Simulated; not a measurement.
**PtC (model cell, started as layered BN type): phonon inputs changed**

Wanted: the effect of changed and faulty phonon settings on PtC (model cell, started as layered BN type).

Main program and level: unnamed code; DFT PBE, scalar-relativistic, plane waves, PAW.

The structure was built from a prototype and need not be the compound's stable phase.

## (1) Starting point

Symmetry: P6_3/mmc, No. 194, hexagonal system. Conventional cell: a = 3.350 Å, b = 3.350 Å, c = 8.825 Å, α = 90.00°, β = 90.00°, γ = 120.00°. Pt has 3 C at 1.93 Å nearest. Nearest to C lie 3 Pt at 1.93 Å. Farther neighbours are not listed.

## (2) Zone-centre response

The cell comes from relaxations at this level that are not shown. The zone centre comes first: it holds the modes that light can see, as far as symmetry allows. No field response is asked, since the mesh shows no gap.

The input, input.yaml:

```yaml
crystal:
  lattice:
    - [3.3498336265, 0.0, 0.0]
    - [-1.6749168133, 2.901041019, 0.0]
    - [0.0, 0.0, 8.8253723278]
  atoms:
    - { symbol: Pt, position: [0.3333333333, 0.6666666667, 0.25] }
    - { symbol: Pt, position: [0.6666666667, 0.3333333333, 0.75] }
    - { symbol: C, position: [0.6666666667, 0.3333333333, 0.25] }
    - { symbol: C, position: [0.3333333333, 0.6666666667, 0.75] }
kpoints:
  mp_grid: { grid: [15, 15, 6] }
hamiltonian:
  xc: pbe
scf:
  occupations: { method: methfessel_paxton, width: 0.2 }
output:
  eigenvalues: true
phonons:
  method: dfpt
```

Command:

```bash
$ dft run input.yaml --threads 4 --pin off --max-ram 7168MiB --backend cpu --events-out ev --progress --plain --runs-dir out
```

Numbers of over 12 decimals in the logs are rounded to 6 here.

Log:

```text
zone centre: on kpoints.mp_grid the ground state, and the responses unless they are solved on pairs of k-points, stand on 256 of the mesh's 1350 k-points, reduced under 4 symmetry operations, with k and −k counted as one. Each operation leaves every solved displacement unchanged or reverses it
Engine: dft, x86_64-unknown-linux-gnu
Pseudopotentials: kind: paw
Pseudopotential: Pt, paw, valence charge 18, recommended cutoff 420 eV (normal), Pt.paw
Pseudopotential: C, paw, valence charge 4, recommended cutoff 420 eV (normal), C.paw
Functional definition: PBE
  parameter kappa = 0.804
  parameter beta = 0.066725
  exchange = pbe_x(kappa = kappa, mu = beta*pi^2/3)
  correlation = pbe_c(beta = beta)
Crystal: 4 atoms, lattice volume = 85.765 Å³
Basis set: ecut = 420 eV, 1685 PW (Γ), exchange–correlation on 48×48×120 points (8 copies of the dense FFT grid, shifted against one another)
Bands: 27, of which v1, the nominal top of the filled ones, is band 22 counted from 1 (21 counted from 0)
Symmetry: 24 space group operations
k-points: 256 of 1350 (irreducible under 4 space group operations, time reversal used)
Non-local potential: Pt, projectors of the file, l = 0: 3, l = 1: 2, l = 2: 2, l = 3: 1
Non-local potential: C, projectors of the file, l = 0: 2, l = 1: 2, l = 2: 1
PAW form: soft (Blöchl's): semilocal exchange-correlation on the pseudo side does not see the compensation charge
PAW one-centre angular grid: Pt, 590 points (default); XC on 64 Gauss nodes
PAW one-centre angular grid: C, 110 points (default); XC on 64 Gauss nodes
Initial density: superposition of atomic densities (neutral atoms: chi_scale 0, normalization atom), corrected by the library's trained network
Initial wavefunctions: pseudopotential atomic-orbital guess
Functional: x = pbe(κ = 0.804, μ = 0.219515), c = pbe(β = 0.066725)
SCF iter   1: F=—  HF=-25543.066090 eV  |F-HF|=—  |Δ(HF+E_count)|=         —  Δρ=9.77e-3  dr2=7.75e-2  ethr=1.77e-3  ⟨swp⟩=5.1  Hψ=27942  notcnv=0
preconditioner: auto → LDOS  [metal: Δε(μ)=0.036 eV  Ē_g=7.954 eV  σ=0.200 eV  W_gap=0.15  n_scr=24 (ndim 8)  ℏωp=21.2 eV  f_vac=0.256  D(μ)=2.42/eV (n_scr^D=12)  β→1.0]
SCF iter   2: F=—  HF=-25543.049333 eV  |F-HF|=—  |Δ(HF+E_count)|=   1.68e-2  S|Δr|=    0.00e0  Δρ=3.56e-3  dr2=8.07e-3  ethr=1.76e-4  ⟨swp⟩=2.4  Hψ=13175  notcnv=0  defer=7
SCF iter   3: F=—  HF=-25543.047621 eV  |F-HF|=—  |Δ(HF+E_count)|=   1.71e-3  S|Δr|=    0.00e0  Δρ=5.82e-4  dr2=3.16e-4  ethr=1.83e-5  ⟨swp⟩=2.0  Hψ=11554  notcnv=0  defer=10
SCF iter   4: F=—  HF=-25543.047597 eV  |F-HF|=—  |Δ(HF+E_count)|=   2.41e-5  S|Δr|=    0.00e0  Δρ=1.43e-4  dr2=1.05e-5  ethr=7.18e-7  ⟨swp⟩=2.3  Hψ=11276  notcnv=0  defer=10
SCF iter   5: F=—  HF=-25543.047595 eV  |F-HF|=—  |Δ(HF+E_count)|=   1.83e-6  S|Δr|=    0.00e0  Δρ=2.07e-5  dr2=3.27e-7  ethr=2.39e-8  ⟨swp⟩=2.2  Hψ=11295  notcnv=0  defer=10
SCF iter   6: F=—  HF=-25543.047598 eV  |F-HF|=—  |Δ(HF+E_count)|=   2.98e-6  S|Δr|=    0.00e0  Δρ=2.68e-6  dr2=3.45e-9  ethr=7.43e-10  ⟨swp⟩=2.0  Hψ=10490  notcnv=0  defer=10
SCF iter   7: F=—  HF=-25543.047598 eV  |F-HF|=—  |Δ(HF+E_count)|=   7.68e-9  S|Δr|=    0.00e0  Δρ=3.61e-7  dr2=7.58e-11  ethr=7.85e-12  ⟨swp⟩=2.0  Hψ=10633  notcnv=0  defer=10
SCF iter   8: F=-25543.047598 eV  HF=-25543.047598 eV  |F-HF|=1.46e-11  |Δ(HF+E_count)|=  1.31e-10  S|Δr|=    0.00e0  Δρ=4.84e-8  dr2=1.06e-12  ethr=1.00e-12  ⟨swp⟩=7.5  Hψ=32388  notcnv=0
SCF 1 converged in 8 iterations: F = -25543.047598 eV  dr2 = 1.06e-12
  greatest PAW one-centre occupation: 1.000 electrons in one spin orbital (limit 2), on the Pt atom at site 1 (counted from 0), in its partial waves of l = 0
DFPT response loops at Γ: preconditioner auto → none (partly filled bands, converged f_vac=0.247); β = 0.50; Broyden in place of MSR1
SCF converged after 8 iterations
Stability not checked: this state was not tested for a lower state beside it, because cold or Methfessel-Paxton smearing, or corrected tetrahedra, fill the levels in a way that the test cannot read (fill_not_monotonic; see scf.lower_state_search)
Free energy (F): -25543.047598 eV
Harris-Foulkes:  -25543.047598 eV  (|F-HF|=1.46e-11)
Internal energy: -25543.043083 eV  (E = F + TS)
E sigma→0 (E₀):  -25543.046469 eV
Entropy (-TS):   -0.004515 eV (-1.129 meV/atom)
Fermi energy:    7.788083 eV
--- Per-component energies (eV) ---
  E_band       = -853.907136
  E_kinetic    = 1439.725637
  E_local      = -6394.744402  (includes V_loc(G=0)·N_el)
  E_nonlocal   = 451.933756
  E_hartree    = 2479.040546
  E_xc         = -615.036190
  E_vxc        = -718.117049  (∫ρ·V_xc dr)
  E_paw        = -19105.188149  (= ΣΔE_a)
  E_vpaw       = -590.786605  (= ΣTr[D̂ρ^β])
  E_aug_tail   = 0.000434  (compensation charges beyond the density's cutoff)
  E_ewald      = -3798.774713
  E_smearing   = -0.004515  (= −TS)
  E_closure    = 0.000000  (closes the sum)
  Σ components = -25543.047598   (vs F -25543.047598, Δ=0.00e0)
--- Band table (eV; the first three rows and the last of 256) ---
  k-point 0: bands = [... 18 lower, 4.7835, 4.7835, 5.1227, 5.5336, 11.8489, 12.8439, 12.8633, 13.5567, ... 1 higher]
  k-point 1: bands = [... 18 lower, 4.7822, 4.7822, 5.1663, 5.5148, 11.8766, 12.5472, 13.2199, 13.5585, ... 1 higher]
  k-point 2: bands = [... 18 lower, 4.7789, 4.7789, 5.2648, 5.4593, 11.9602, 12.2961, 13.5631, 13.5631, ... 1 higher]
  k-point 255: bands = [... 18 lower, 4.7876, 4.7876, 6.3203, 6.3203, 8.4756, 8.4756, 9.2967, 9.2967, ... 1 higher]
--- Phonons (Γ-DFPT): 4 representative perturbations + reference, on 256 of 1350 k-points (Σ response iterations 14) ---
  k mesh reduced under 4 symmetry operations, with k and −k counted as one. Each operation leaves every solved displacement unchanged or reverses it
  ASR residual: 2.761e-5 → 0.000e0 eV/Å²; symmetrization residual: 6.086e-6 eV/Å²
  ASR residual per site (eV/Å²): 2.76e-5 2.76e-5 2.50e-5 2.50e-5
  Γ frequencies (cm⁻¹): -3.84 -3.84 0.00 0.00 0.00 10.73 27.18 27.50 728.45 728.45 731.43 731.43
  non-analytic LO–TO correction: not included (Born effective charges unavailable; polar crystals: no LO–TO splitting at Γ)
```

Run time: 90 s. Hardware: 4 threads of Intel Xeon Platinum 8259CL at 2.50GHz (Skylake/Cascade Lake), shared host; peak memory 1.8 GiB.

The column dr2 measures how far the density is from self-consistency, as an energy; F and HF (Harris–Foulkes) agree once it is small.

Numbers from this step:

* volume per atom: 21.44 Å³
* gap on the k-mesh: 0 eV
* sum-rule residual before enforcement: 2.76e-5 eV/Å²
* point group: 6/mmm
* highest optical mode at the zone centre (no LO-TO term): 731.4 cm⁻¹
* lowest optical zone-centre mode: -3.84 cm⁻¹

Patterns of degenerate modes are one choice out of their space. The modes at Γ (shares of kinetic energy by element, %):

```tsv
mode	frequency (cm⁻¹)	symmetry	Pt %	C %
1	-3.8	E2g	94	6
2	-3.8	E2g	94	6
3	0.0	acoustic	94	6
4	0.0	acoustic	94	6
5	0.0	acoustic	94	6
6	10.7	B1g	95	5
7	27.2	B1g	5	95
8	27.5	A2u	6	94
9	728.5	E2g	6	94
10	728.5	E2g	6	94
11	731.4	E1u	6	94
12	731.4	E1u	6	94
```

Displacements in mode 7 (27.2 cm⁻¹), the largest set to 1:
```
Pt1  0.00  0.00 -0.06
Pt2  0.00  0.00  0.06
C3   0.00  0.00  1.00
C4   0.00  0.00 -1.00
```

Displacements in mode 11 (731.4 cm⁻¹), the largest set to 1:
```
Pt1  0.00 -0.06  0.00
Pt2  0.00 -0.06  0.00
C3   0.00  1.00  0.00
C4   0.00  1.00  0.00
```

Before it was imposed, the acoustic sum rule was missed by 2.8e-5 eV/Å². Small misses are needed for a sound result but don't prove that mesh and cutoff are converged. The lowest optical mode is slightly imaginary, 3.8i cm⁻¹, too near zero to call.

## (3) Phonons on a q mesh

The mesh has a single point along some directions, so zone-edge points there are not solved. Linear response on a 3×3×1 q mesh gives force constants as far as a supercell of that size would.

input.yaml, as its differences from that of step 2:

```diff
@@ -20 +20,9 @@
   method: dfpt
+  qmesh: [3, 3, 1]
+  temperatures: { t_max: 1000, t_step: 50 }
+  qpath:
+    path:
+      - [[0.0, 0.0, 0.0], [0.5, 0.0, 0.0], [0.33333333, 0.33333333, 0.0], [0.0, 0.0, 0.0], [0.0, 0.0, 0.5], [0.5, 0.0, 0.5], [0.33333333, 0.33333333, 0.5], [0.0, 0.0, 0.5]]
+      - [[0.5, 0.0, 0.5], [0.5, 0.0, 0.0]]
+      - [[0.33333333, 0.33333333, 0.5], [0.33333333, 0.33333333, 0.0]]
+    npoints: 10
```

Log:

```text
[...]
Crystal: 4 atoms, lattice volume = 85.765 Å³
Basis set: ecut = 420 eV, 1685 PW (Γ), exchange–correlation on 48×48×120 points (8 copies of the dense FFT grid, shifted against one another)
Bands: 27, of which v1, the nominal top of the filled ones, is band 22 counted from 1 (21 counted from 0)
Symmetry: 24 space group operations
k-points: 108 of 1350
[...]
SCF iter   1: F=—  HF=-25543.066052 eV  |F-HF|=—  |Δ(HF+E_count)|=         —  Δρ=9.77e-3  dr2=7.75e-2  ethr=1.77e-3  ⟨swp⟩=5.0  Hψ=11761  notcnv=0
[...]
SCF iter   8: F=-25543.047598 eV  HF=-25543.047598 eV  |F-HF|=1.46e-11  |Δ(HF+E_count)|=  1.67e-10  S|Δr|=    0.00e0  Δρ=4.91e-8  dr2=1.09e-12  ethr=1.00e-12  ⟨swp⟩=7.6  Hψ=13688  notcnv=0
SCF 1 converged in 8 iterations: F = -25543.047598 eV  dr2 = 1.09e-12
[...]
phonons: the bands overlap, so this run is a metal and interpolates without the dipole-dipole term. If the crystal is really an insulator or semiconductor, its LO-TO splitting is missing
NSCF: frozen V_eff on 108 k-points
[...]
DFPT response loops at q = (0, 0, 0) (fractional): preconditioner auto → none (partly filled bands, converged f_vac=0.247); β = 0.50; Broyden in place of MSR1
[...]
SCF converged after 8 iterations
[...]
Free energy (F): -25543.047598 eV
[...]
Internal energy: -25543.043083 eV  (E = F + TS)
E sigma→0 (E₀):  -25543.046469 eV
Entropy (-TS):   -0.004515 eV (-1.129 meV/atom)
Fermi energy:    7.788083 eV
[...]
--- Band table (eV; the first three rows and the last of 108) ---
  k-point 0: bands = [... 18 lower, 4.7835, 4.7835, 5.1227, 5.5336, 11.8489, 12.8439, 12.8633, 13.5567, ... 1 higher]
  k-point 1: bands = [... 18 lower, 4.7822, 4.7822, 5.1663, 5.5148, 11.8766, 12.5472, 13.2199, 13.5585, ... 1 higher]
  k-point 2: bands = [... 18 lower, 4.7789, 4.7789, 5.2648, 5.4593, 11.9602, 12.2961, 13.5631, 13.5631, ... 1 higher]
  k-point 107: bands = [... 18 lower, 4.3108, 4.3108, 5.6962, 5.6962, 6.9508, 6.9508, 10.1336, 10.1336, ... 1 higher]
--- Phonons (Γ-DFPT): 4 representative perturbations + reference (Σ response iterations 14) ---
  ASR residual: 2.307e-5 → 0.000e0 eV/Å²; symmetrization residual: 2.609e-6 eV/Å²
  ASR residual per site (eV/Å²): 2.31e-5 2.31e-5 2.27e-5 2.27e-5
[...]
--- Phonons (arbitrary-q DFPT): 3 irreducible q on the 3×3×1 mesh ---
  q = [0.0000, 0.0000, 0.0000] (star 1, of the zone-centre solve; hermiticity 2.35e-7, symmetrization 5.79e-11): -3.84 -3.84 -0.00 0.00 0.00 10.73 27.18 27.50 728.45 728.45 731.43 731.43
  q = [0.0000, 0.3333, 0.0000] (star 6, 6 solved perturbations on 480 of 1350 k-point pairs; hermiticity 1.06e-7, symmetrization 2.16e-10): -28.12 -25.42 -19.33 -18.38 123.89 125.87 135.57 136.15 631.34 631.39 695.38 697.99
  q = [0.3333, 0.3333, 0.0000] (star 2, 4 solved perturbations in 1328 linear systems a pass and spin channel, the states on 480 of 1350 k-point pairs; hermiticity 1.18e-7, symmetrization 7.29e-9): -131.88 -130.64 61.90 61.90 63.47 63.47 181.02 181.02 596.42 596.46 731.30 731.30
  sum rule: each row above includes the acoustic sum rule's correction from the zone centre's row sums; it moved no ω² by more than (0.72 cm⁻¹)²
  mesh force constants: q→R imaginary residual 1.97e-16; ASR residual 2.307e-5 → 0.000e0 eV/Å²; symmetrization residual 7.566e-15 eV/Å²
  interpolated dispersion: 93 rows × 12 modes
  density of states and harmonic sums: on the 21×21×7 q-mesh, interpolated from the force constants of a 3×3×1 supercell (no non-analytic term)
  largest difference from the sums on the solved wave vectors: F 1.19e-1 eV, S 1.61e-4 and C_V 4.12e-5 eV/K
  zero-point energy: 0.198512 eV/cell   skipped modes (ω ≤ 0): 606, of them read as no rigid motion or as one in doubt: 603 (3.188e0 modes/cell left out, lowest -131.88 cm⁻¹)   left out of the sums: 2.66e-1 of the cell's modes: C_V's classical limit lies that fraction below 3 k_B per atom; for a crystal, a wire or a layer, F and S can be off by more, and a phonons.interpolated_qmesh denser along its periods is the remedy for the sampling
```

The job ended after 6.2 min (4 threads; peak memory 2.5 GiB).

This step gave:

```yaml
sum_rule_residual_before_enforcement: 2.31e-5 eV/Å²
lowest_mode_on_the_q_mesh_acoustic_modes_at_gamma_apart: -131.9 cm⁻¹
highest_frequency_at_a_solved_wavevector_no_lo_to_term_at_gamma: 731.4 cm⁻¹
```

Frequencies (cm⁻¹) solved at each irreducible wavevector; negative means imaginary. Frequencies by wavevector, by row:

```tsv
q in reciprocal lattice units	star	mode 1	mode 2	mode 3	mode 4	mode 10	mode 11	mode 12
0 0 0	1	-3.8	-3.8	0	0	728.5	731.4	731.4
0 0.3333 0	6	-28.1	-25.4	-19.3	-18.4	631.4	695.4	698
0.3333 0.3333 0	2	-131.9	-130.6	61.9	61.9	596.5	731.3	731.3
```

Symmetry leaves 3 wavevectors to solve. The lowest mode among them, the acoustic zeros apart, lies at q = (0.333, 0.333, 0) and is imaginary, 131.9i cm⁻¹, so the energy falls along it.

## (4) Test: three SCF iterations

The change under test: three SCF iterations. The ground state may not be reached. Against the base run the input also has no q mesh.

input.yaml, the sections that differ from step 3:

```yaml
scf:
  occupations: { method: methfessel_paxton, width: 0.2 }
  max_iter: 3
phonons:
  method: dfpt
# crystal, kpoints, hamiltonian, output: as in step 3
```

Log:

```text
zone centre: on kpoints.mp_grid the ground state, and the responses unless they are solved on pairs of k-points, stand on 256 of the mesh's 1350 k-points, reduced under 4 symmetry operations, with k and −k counted as one. Each operation leaves every solved displacement unchanged or reverses it
Engine: dft, x86_64-unknown-linux-gnu
Pseudopotentials: kind: paw
Pseudopotential: Pt, paw, valence charge 18, recommended cutoff 420 eV (normal), Pt.paw
Pseudopotential: C, paw, valence charge 4, recommended cutoff 420 eV (normal), C.paw
Functional definition: PBE
  parameter kappa = 0.804
  parameter beta = 0.066725
  exchange = pbe_x(kappa = kappa, mu = beta*pi^2/3)
  correlation = pbe_c(beta = beta)
Crystal: 4 atoms, lattice volume = 85.765 Å³
Basis set: ecut = 420 eV, 1685 PW (Γ), exchange–correlation on 48×48×120 points (8 copies of the dense FFT grid, shifted against one another)
Bands: 27, of which v1, the nominal top of the filled ones, is band 22 counted from 1 (21 counted from 0)
Symmetry: 24 space group operations
k-points: 256 of 1350 (irreducible under 4 space group operations, time reversal used)
Non-local potential: Pt, projectors of the file, l = 0: 3, l = 1: 2, l = 2: 2, l = 3: 1
Non-local potential: C, projectors of the file, l = 0: 2, l = 1: 2, l = 2: 1
PAW form: soft (Blöchl's): semilocal exchange-correlation on the pseudo side does not see the compensation charge
PAW one-centre angular grid: Pt, 590 points (default); XC on 64 Gauss nodes
PAW one-centre angular grid: C, 110 points (default); XC on 64 Gauss nodes
Initial density: superposition of atomic densities (neutral atoms: chi_scale 0, normalization atom), corrected by the library's trained network
Initial wavefunctions: pseudopotential atomic-orbital guess
Functional: x = pbe(κ = 0.804, μ = 0.219515), c = pbe(β = 0.066725)
SCF iter   1: F=—  HF=-25543.066381 eV  |F-HF|=—  |Δ(HF+E_count)|=         —  Δρ=9.80e-3  dr2=7.80e-2  ethr=1.77e-3  ⟨swp⟩=4.3  Hψ=64115  notcnv=0
preconditioner: auto → LDOS  [metal: Δε(μ)=0.036 eV  Ē_g=7.954 eV  σ=0.200 eV  W_gap=0.15  n_scr=24 (ndim 8)  ℏωp=21.2 eV  f_vac=0.256  D(μ)=2.42/eV (n_scr^D=12)  β→1.0]
SCF iter   2: F=—  HF=-25543.049273 eV  |F-HF|=—  |Δ(HF+E_count)|=   1.71e-2  S|Δr|=    0.00e0  Δρ=3.54e-3  dr2=8.02e-3  ethr=1.77e-4  ⟨swp⟩=5.2  Hψ=45036  notcnv=0
SCF iter   3: F=—  HF=-25543.047613 eV  |F-HF|=—  |Δ(HF+E_count)|=   1.66e-3  S|Δr|=    0.00e0  Δρ=5.49e-4  dr2=2.81e-4  ethr=1.82e-5  ⟨swp⟩=4.0  Hψ=42311  notcnv=0
Error: did not converge after 3 iterations: dr2 = 2.81e-4 (threshold 1.00e-11), under the density mixer `msr1`, which `scf.mixing.algorithm: auto` chose by the deck's other keys (type `scf.mixing.algorithm: msr1` to keep it); raise `scf.max_iter`, which need not help a stalled SCF, or adjust the mixing (`scf.mixing`) or, under a smearing, its width (`scf.occupations.width`, in either direction: another width is another result); this SCF holds its density and magnetisation to the symmetry operations that it keeps, and cannot end on a state that breaks one of them: if the state sought breaks one, re-run with `crystal.symmetry.detect: [rest of the remark cut]
```

Run time: 5.9 s. Hardware: 4 threads; peak memory 0.71 GiB.

The run stopped without converging, so none of its numbers is a property of the system.

The fault put into the input: too few SCF iterations.

[end of part 1 of 2]

[Logs are printed without paths, hosts, clocks, repeated set-up lines and the standing remarks that a program may print on its own settings, such as how far it seeks lower states.]

[Hosts, paths, dates, database ids (printed as entryN), source tags and the programs' standing remarks are cut or masked in the printed files.]
